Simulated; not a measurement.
Entries from a set of simulations; values are calculated unless marked as measured.

```json
{"subject": "Simulated STM of Ag(111)-c(4x2)-Na, fcc site", "lattice_ang": [[5.7841, 0.0, 0.0], [0.0, 5.0092, 0.0], [0.0, 0.0, 26.7806]], "atoms": [["Ag", 0.0, 0.0, 0.3174], ["Ag", 0.25, 0.5, 0.3174], ["Ag", 0.5, 0.0, 0.3174], ["Ag", 0.75, 0.5, 0.3174], ["Ag", 0.0, 0.6667, 0.4056], ["Ag", 0.25, 0.1667, 0.4056], ["Ag", 0.5, 0.6667, 0.4056], ["Ag", 0.75, 0.1667, 0.4056], ["Ag", 0.9993, 0.3375, 0.4955], ["Ag", 0.25, 0.8369, 0.4946], ["Ag", 0.5007, 0.3375, 0.4955], ["Ag", 0.75, 0.835, 0.4955], ["Ag", 0.9981, 0.0036, 0.5852], ["Ag", 0.25, 0.5104, 0.5861], ["Ag", 0.5019, 0.0036, 0.5852], ["Ag", 0.75, 0.5024, 0.5892], ["Na", 0.25, 0.1681, 0.6757]], "method": "plane-wave DFT, PBE, built-in PAW; Tersoff-Hamann images (and 1 further level or step)", "program": "unnamed code", "settings_of_one_run": "cutoff 420 eV, 10×12×1 k-mesh, Fermi-Dirac occupations, smearing width 0.05 eV, surface Ag(111)-c(4x2)-Na, fcc site, biases (-0.2, -0.7, -1.5, 0.2, 0.7, 1.5) V, heights (3, 5) Å, PAW set soft 2", "cost": "4 runs, 5.1 min in all on 4 threads of Intel Xeon Platinum 8488C (Sapphire Rapids), shared host (the runs of this entry)", "notes": "The program’s warnings: xc potential rough in thin density. The in-plane cell was held at the value typed in, not relaxed. Spin-orbit coupling is left out, which matters for the bands of elements this heavy.", "results": {"work_function": "1.95 eV", "filled_states_sample_bias_minus_0p2_v_setpoint_the_mean_density_at_3_a": "corrugation 1.4 Å, highest over Na", "filled_states_sample_bias_minus_0p2_v_setpoint_the_mean_density_at_5_a": "corrugation 0.49 Å, highest over Na", "filled_states_sample_bias_minus_0p7_v_setpoint_the_mean_density_at_3_a": "corrugation 1.2 Å, highest over Na", "filled_states_sample_bias_minus_0p7_v_setpoint_the_mean_density_at_5_a": "corrugation 0.48 Å, highest over Na", "filled_states_sample_bias_minus_1p5_v_setpoint_the_mean_density_at_3_a": "corrugation 1.0 Å, highest over Na", "filled_states_sample_bias_minus_1p5_v_setpoint_the_mean_density_at_5_a": "corrugation 0.45 Å, highest over Na", "empty_states_sample_bias_plus_0p2_v_setpoint_the_mean_density_at_3_a": "corrugation 0.99 Å, highest over Na", "empty_states_sample_bias_plus_0p2_v_setpoint_the_mean_density_at_5_a": "corrugation 0.30 Å, highest over Na", "empty_states_sample_bias_plus_0p7_v_setpoint_the_mean_density_at_3_a": "corrugation 1.5 Å, highest over Na", "empty_states_sample_bias_plus_0p7_v_setpoint_the_mean_density_at_5_a": "corrugation 0.49 Å, highest over Na"}}
```

[Logs are printed without paths, hosts, clocks, repeated set-up lines and the standing remarks that a program may print on its own settings, such as how far it seeks lower states.]

[Hosts, paths, dates, database ids (printed as entryN), source tags and the programs' standing remarks are cut or masked in the printed files.]
